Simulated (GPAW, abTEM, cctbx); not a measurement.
# ZnS: the scripts behind a bonding study

Short scripts, each with its output. The structure was built from the wurtzite structure type, with a starting volume within about 10 % of a database entry's, and then relaxed; it need not be the stable form.

## Step 1: Build the all-electron density and subtract free atoms

```text
cell
1.0
     3.855039510    0.000000000    0.000000000
    -1.927519760    3.338562150    0.000000000
     0.000000000    0.000000000    6.293128610
Zn S
2 2
Direct
0.333333330 0.666666670 0.001167900
0.666666670 0.333333330 0.501167900
0.333333330 0.666666670 0.375829260
0.666666670 0.333333330 0.875829260
```

```python
import numpy as np
from ase.io import read
from ase.units import Bohr
from gpaw import GPAW, PW, FermiDirac
from gpaw.calculator import GPAW as OldGPAW
from gpaw.mpi import serial_comm, world
from scipy.special import erfc
from scipy.spatial import cKDTree

atoms = read("cell.vasp")
atoms.calc = GPAW(mode=PW(450), xc="PBE", kpts={"size": (6, 6, 3), "gamma": True},
                 occupations=FermiDirac(0.05), maxiter=120, symmetry={"tolerance": 1e-5}, txt="scf.txt")
atoms.get_potential_energy()
rho = atoms.calc.get_all_electron_density(gridrefinement=2)
moments = atoms.get_magnetic_moments() if atoms.calc.get_number_of_spins() == 2 else np.zeros(len(atoms))
total = atoms.get_magnetic_moment() if moments.any() else 0.0
if world.rank == 0:
    free = OldGPAW(mode=PW(450), xc="PBE", txt=None, communicator=serial_comm)
    neutral = atoms.copy()
    neutral.set_initial_magnetic_moments(None)
    free.initialize(neutral)
    free.set_positions(neutral)
    drho = rho - free.get_all_electron_density(gridrefinement=2)
    # GPAW starts from confined atoms: exchange their smooth part for that of the datasets' free atoms
    h = np.stack(np.meshgrid(*[np.fft.fftfreq(n, 1 / n) for n in drho.shape], indexing="ij"), -1)
    gabs = np.linalg.norm(h @ atoms.cell.reciprocal(), axis=-1)
    tails = np.fft.fftn(free.get_pseudo_density(gridrefinement=2))
    g, form, v0 = np.linspace(0, gabs.max(), 1500), {}, 0
    for e in set(atoms.symbols):
        idx = atoms.symbols.search(e)
        d = free.setups[idx[0]].data
        r, w = d.rgd.r_g * Bohr, d.rgd.r_g**2 * d.rgd.dr_g
        j0 = np.sinc(2 * g[:, None] * r)
        smooth = sum(f * p**2 for f, p in zip(d.f_j, d.phit_jg)) + np.sqrt(4 * np.pi) * d.nct_g
        full = sum(f * p**2 for f, p in zip(d.f_j, d.phi_jg)) + np.sqrt(4 * np.pi) * d.nc_g
        phase = sum(np.exp(-2j * np.pi * h @ s) for s in atoms.get_scaled_positions()[idx])
        tails -= np.interp(gabs, g, j0 @ (smooth * w)) * phase * drho.size / atoms.get_volume()
        form[e] = j0 @ (full * w)
        v0 += 2 * np.pi / 3 * 14.3996 * (full * w * r**2).sum() * len(idx)  # V A^3
    tails *= 0.5 * erfc((gabs - 1.8) / 0.25)  # the tails differ at long wavelengths alone
    drho += np.fft.ifftn(tails).real  # crystal minus superposed spherical free atoms
    np.save("drho.npy", drho)
    dv = atoms.get_volume() / drho.size
    print("grid", drho.shape, " electrons %.3f" % (rho.sum() * dv), " moved by bonding %.3f e" % (abs(drho).sum() * dv / 2))
    pts = np.indices(drho.shape).reshape(3, -1).T / drho.shape @ atoms.cell
    shifts = (np.indices((3, 3, 3)).reshape(3, -1).T - 1) @ atoms.cell
    images = (atoms.positions[None] + shifts[:, None]).reshape(-1, 3)
    dist, idx = cKDTree(images).query(pts, k=4)
    out = drho.ravel()[dist[:, 0] > 0.5]
    print("deformation density beyond 0.5 A of the nuclei: max %.3f, min %.3f e/A^3" % (out.max(), out.min()))
    tie = dist < dist[:, :1] + 1e-4
    q = -np.bincount((idx % len(atoms))[tie], (drho.ravel()[:, None] / tie.sum(1, keepdims=True) * tie)[tie], len(atoms)) * dv
    print("atom        x       y       z   Voronoi charge  moment")
    for a, s, c, m in zip(atoms, atoms.get_scaled_positions(), q, moments):
        print("%-2s%-3d %7.4f %7.4f %7.4f %10.3f %10.2f" % (a.symbol, a.index + 1, *s, c, m))
    np.savez("free.npz", g=g, **form)
    print("mean inner potential of superposed free atoms %.3f V" % (v0 / atoms.get_volume()))
    print("total magnetic moment %.3f muB" % total)
```

```console
$ OMP_NUM_THREADS=1 mpirun -n 4 gpaw python run.py > gpaw.log
```

```text
grid (40, 40, 64)  electrons 92.000  moved by bonding 0.865 e
deformation density beyond 0.5 A of the nuclei: max 0.133, min -0.081 e/A^3
atom        x       y       z   Voronoi charge  moment
Zn1    0.3333  0.6667  0.0012      0.287       0.00
Zn2    0.6667  0.3333  0.5012      0.287       0.00
S 3    0.3333  0.6667  0.3758     -0.287       0.00
S 4    0.6667  0.3333  0.8758     -0.287       0.00
mean inner potential of superposed free atoms 13.021 V
total magnetic moment 0.000 muB
```

Time: 11 s on 4 cores of Arm Neoverse N1 (shared host), peak memory 0.7 GiB.

## Step 2: Fourier-transform the difference

```python
from cctbx import adptbx, crystal, miller, xray
from cctbx.eltbx import tiny_pse
import numpy as np

cs = crystal.symmetry(unit_cell=(3.855, 3.855, 6.2931, 90, 90, 120), space_group_symbol='Hall: P 6c -2c')  # P6_3mc
atoms = [  # label, site, U (iso, or U11 U22 U33 U12 U13 U23 in A^2), occupancy
    ("Zn1", (1/3, 2/3, 0.00117), 0.0000, 1),
    ("S1", (1/3, 2/3, 0.37583), 0.0000, 1),
]
xs = xray.structure(crystal_symmetry=cs)
for label, site, u, occ in atoms:
    u = adptbx.u_cif_as_u_star(cs.unit_cell(), u) if isinstance(u, tuple) else u
    xs.add_scatterer(xray.scatterer(label, site=site, u=u, occupancy=occ))
xs.scattering_type_registry(table="wk1995")
drho = np.load("drho.npy")
T = np.array([[1, 0, 0], [0, 1, 0], [0, 0, 1]])  # conventional axes in terms of the primitive ones
dF = np.fft.ifftn(drho) * 80.99438  # electrons a conventional cell, indexed by primitive hkl
ms = miller.build_set(cs, anomalous_flag=False, d_min=0.9).sort("resolution")
iam = ms.structure_factors_from_scatterers(xs, algorithm="direct").f_calc()
p1 = xs.expand_to_p1()
z = np.array([tiny_pse.table(sc.scattering_type).atomic_number() for sc in p1.scatterers()])
x = np.array(p1.sites_frac())
free = np.load("free.npz")
print("static structure factors of the conventional cell: F in electrons, V (Mott-Bethe) in volts")
print("   h  k  l      d  |F| table  |F| free   |F| DFT   change   |V| free  |V| DFT  change %")
for h, d, table in list(zip(ms.indices(), ms.d_spacings().data(), iam.data()))[:16]:
    df = dF[tuple(np.rint(np.linalg.solve(T, h)).astype(int))]
    phase = np.exp(2j * np.pi * x @ h)
    f = sum(np.interp(1 / d, free["g"], free[sc.scattering_type]) * p for sc, p in zip(p1.scatterers(), phase))
    fz = (z * phase).sum()
    c = 14.3996 * d * d / (np.pi * cs.unit_cell().volume())
    v0, v1 = abs(fz - f) * c, abs(fz - f - df) * c
    print("%4d%3d%3d %7.4f %9.3f %9.3f %9.3f %8.3f %9.3f %8.3f %8s" % (h + (d, abs(table), abs(f), abs(f + df), abs(f + df) - abs(f), v0, v1, "%.1f" % (100 * (v1 / v0 - 1)) if v0 > 0.02 else "-")))
```

```console
$ python run.py
```

```text
static structure factors of the conventional cell: F in electrons, V (Mott-Bethe) in volts
   h  k  l      d  |F| table  |F| free   |F| DFT   change   |V| free  |V| DFT  change %
   1  0  0  3.3385    38.714    38.719    38.865    0.146     4.592    4.500     -2.0
   0  0  2  3.1465    57.046    57.027    57.078    0.052     6.273    6.189     -1.3
   1  0  1  2.9492    32.820    32.763    32.582   -0.181     2.871    2.874      0.1
   1  0  2  2.2898    25.861    25.779    25.755   -0.023     2.487    2.490      0.1
   1  1  0  1.9275    63.786    63.553    63.424   -0.129     5.981    6.008      0.5
   1  0  3  1.7762    49.843    49.630    49.490   -0.139     4.416    4.442      0.6
   2  0  0  1.6693    29.791    29.666    29.419   -0.248     2.576    2.615      1.5
   1  1  2  1.6436    44.840    44.599    44.452   -0.147     3.616    3.642      0.7
   2  0  1  1.6135    26.770    26.550    26.677    0.127     1.763    1.747     -1.0
   0  0  4  1.5733    22.670    22.386    22.542    0.156     0.787    0.767     -2.5
   2  0  2  1.4746    21.141    21.036    20.900   -0.136     1.607    1.626      1.2
   1  0  4  1.4232    10.623    10.510    10.574    0.064     0.400    0.393     -1.8
   2  0  3  1.3062    42.134    41.987    42.040    0.053     3.122    3.118     -0.1
   2  1  0  1.2618    25.422    25.341    25.417    0.076     1.862    1.855     -0.4
   2  1  1  1.2372    22.530    22.424    22.544    0.120     1.365    1.356     -0.6
   1  1  4  1.2188    18.672    18.555    18.661    0.106     0.794    0.785     -1.1
```

Time: 0.4 s on 1 core of Arm Neoverse N1 (shared host), peak memory 0.08 GiB.

## Step 3: Propagate a plane wave with and without the bonding term

```python
import abtem
import numpy as np
from ase.build import make_supercell
from ase.io import read

abtem.config.set({"dask.lazy": False, "fft": "fftw", "diagnostics.progress_bar": False})
M = [[1, 1, 0], [-1, 1, 0], [0, 0, 1]]  # rows: x, y and beam direction in the primitive cell's axes
unit = make_supercell(read("cell.vasp"), M)
unit.set_cell(list(unit.cell.lengths()) + [90, 90, 90], scale_atoms=True)
unit.positions[:, 2] += 0.3870  # keeps atomic planes off the slice boundaries
unit.wrap()
slab = unit * (2, 2, 96)
print(slab.get_chemical_formula(), "| box %.2f x %.2f x %.2f A" % tuple(slab.cell.lengths()))

# change of the potential by bonding, from the DFT deformation density (Poisson's equation term by term)
drho = np.load("drho.npy")
prim = read("cell.vasp")
h = np.stack(np.meshgrid(*[np.fft.fftfreq(n, 1 / n) for n in drho.shape], indexing="ij"), -1).reshape(-1, 3).astype(int)
g2 = ((h @ prim.cell.reciprocal()) ** 2).sum(1)
keep = (g2 > 0) & (g2 < 2.5**2)
shape = (111, 191, 36)
vg = np.zeros(shape, complex)
hm = h[keep] @ np.array(M).T
move = np.exp(-2j * np.pi * hm[:, 2] * (0.3870 / unit.cell[2, 2] - 0.5 / shape[2]))  # the same shift, sampled at mid-points
vg[tuple(hm.T % np.array(shape)[:, None])] = -14.3996 / np.pi * (np.fft.fftn(drho).ravel() / drho.size)[keep] / g2[keep] * move
dV = np.fft.ifftn(vg).real * vg.size
dV = dV.reshape(111, 191, 6, 6).mean(3) * unit.cell[2, 2] / 6  # V A, projected in each slice
dV = np.tile(dV.transpose(2, 0, 1), (96, 2, 2))


def build(atoms):
    p = abtem.Potential(atoms, gpts=(222, 382), slice_thickness=[slab.cell[2, 2] / 576] * 576,
                        parametrization="lobato", projection="infinite", exit_planes=48).build()
    p.array[:] += BONDING * dV
    return p


sigmas = {'Zn': 0.063, 'S': 0.069}  # r.m.s. displacement along each axis, A
u = np.array([sigmas[s] for s in slab.symbols])[:, None]
rng = np.random.default_rng(297)


def potentials():
    for _ in range(3):  # frozen phonons, one configuration at a time
        atoms = slab.copy()
        atoms.positions += u * rng.standard_normal((len(atoms), 3))
        atoms.wrap()
        yield build(atoms)


for label, BONDING in (("IAM", 0.0), ("DFT", 1.0)):
    print("=====", label)
    rng = np.random.default_rng(297)  # the same displacements for both
    potential = build(slab)
    print("grid", potential.gpts, "slices", potential.num_slices)
    thickness = potential.exit_thicknesses
    wave = abtem.PlaneWave(energy=300000)
    dp = np.mean([wave.multislice(p).diffraction_patterns(max_angle="valid").array for p in potentials()], axis=0)
    hkl = [(0, 0, 0), (1, 0, 0), (1, 1, 0), (2, 0, 0), (2, 1, 0), (3, 0, 0), (2, 2, 0)]
    nx, ny = dp.shape[-2:]
    print("intensity of each beam, fraction of the incident wave")
    print("  t (A)" + "".join("%9s" % " ".join(map(str, h)) for h in hkl) + "  diffuse    total")
    grid = np.zeros((nx, ny), bool)
    grid[nx // 2 % 2::2, ny // 2 % 2::2] = True
    for t, a in list(zip(thickness, dp))[1:]:
        idx = [np.rint(np.array(M) @ np.linalg.solve([[1, 0, 0], [0, 1, 0], [0, 0, 1]], h)).astype(int) for h in hkl]
        print("%7.1f" % t + "".join("%9.5f" % a[nx // 2 + i[0] * 2, ny // 2 + i[1] * 2] for i in idx) + "%9.4f%9.4f" % (a[~grid].sum(), a.sum()))
```

```console
$ python run.py
```

```text
S1536Zn1536 | box 7.71 x 13.35 x 604.14 A
===== IAM
grid (222, 382) slices 576
intensity of each beam, fraction of the incident wave
  t (A)    0 0 0    1 0 0    1 1 0    2 0 0    2 1 0    3 0 0    2 2 0  diffuse    total
   50.3  0.61539  0.01248  0.02392  0.00403  0.00294  0.00584  0.00289   0.0213   0.9988
  100.7  0.65131  0.00567  0.02133  0.00355  0.00158  0.00365  0.00259   0.0605   0.9963
  151.0  0.86276  0.00294  0.00225  0.00030  0.00005  0.00031  0.00004   0.0717   0.9956
  201.4  0.57346  0.00921  0.02203  0.00374  0.00303  0.00482  0.00295   0.0859   0.9946
  251.7  0.66472  0.00079  0.01478  0.00325  0.00159  0.00339  0.00142   0.1125   0.9929
  302.1  0.74753  0.00448  0.00613  0.00141  0.00029  0.00105  0.00054   0.1164   0.9924
  352.4  0.54849  0.00277  0.02324  0.00459  0.00189  0.00398  0.00216   0.1309   0.9914
  402.8  0.65160  0.00074  0.01129  0.00212  0.00185  0.00258  0.00141   0.1489   0.9900
  453.1  0.66160  0.00212  0.00957  0.00161  0.00162  0.00209  0.00110   0.1523   0.9895
  503.5  0.54065  0.00014  0.02022  0.00316  0.00176  0.00427  0.00226   0.1654   0.9884
  553.8  0.63723  0.00144  0.01017  0.00161  0.00088  0.00113  0.00067   0.1776   0.9874
  604.1  0.61681  0.00028  0.01168  0.00237  0.00092  0.00240  0.00110   0.1813   0.9869
===== DFT
grid (222, 382) slices 576
intensity of each beam, fraction of the incident wave
  t (A)    0 0 0    1 0 0    1 1 0    2 0 0    2 1 0    3 0 0    2 2 0  diffuse    total
   50.3  0.61664  0.01221  0.02392  0.00403  0.00295  0.00586  0.00290   0.0213   0.9988
  100.7  0.65199  0.00615  0.02091  0.00333  0.00160  0.00364  0.00259   0.0605   0.9963
  151.0  0.86760  0.00233  0.00214  0.00025  0.00005  0.00030  0.00005   0.0716   0.9956
  201.4  0.58032  0.00919  0.02152  0.00346  0.00297  0.00474  0.00289   0.0858   0.9947
  251.7  0.67141  0.00118  0.01407  0.00297  0.00155  0.00324  0.00136   0.1119   0.9929
  302.1  0.76020  0.00348  0.00553  0.00121  0.00027  0.00098  0.00050   0.1157   0.9925
  352.4  0.56092  0.00320  0.02182  0.00410  0.00184  0.00385  0.00210   0.1297   0.9915
  402.8  0.66412  0.00024  0.01063  0.00177  0.00182  0.00245  0.00136   0.1474   0.9901
  453.1  0.67686  0.00146  0.00879  0.00127  0.00154  0.00192  0.00102   0.1505   0.9897
  503.5  0.55336  0.00020  0.01940  0.00277  0.00168  0.00408  0.00217   0.1630   0.9886
  553.8  0.64858  0.00071  0.00978  0.00146  0.00089  0.00112  0.00067   0.1751   0.9876
  604.1  0.62803  0.00008  0.01097  0.00213  0.00091  0.00236  0.00108   0.1787   0.9871
```

Time: 2.2 min.

[Outputs are excerpts: Python notices, other lines and further rows are left out; steps that failed or that the build refused (PBEsol, TPSS) are not shown.]

[Logs are printed without paths, hosts, clocks, repeated set-up lines and the standing remarks that a program may print on its own settings, such as how far it seeks lower states.]
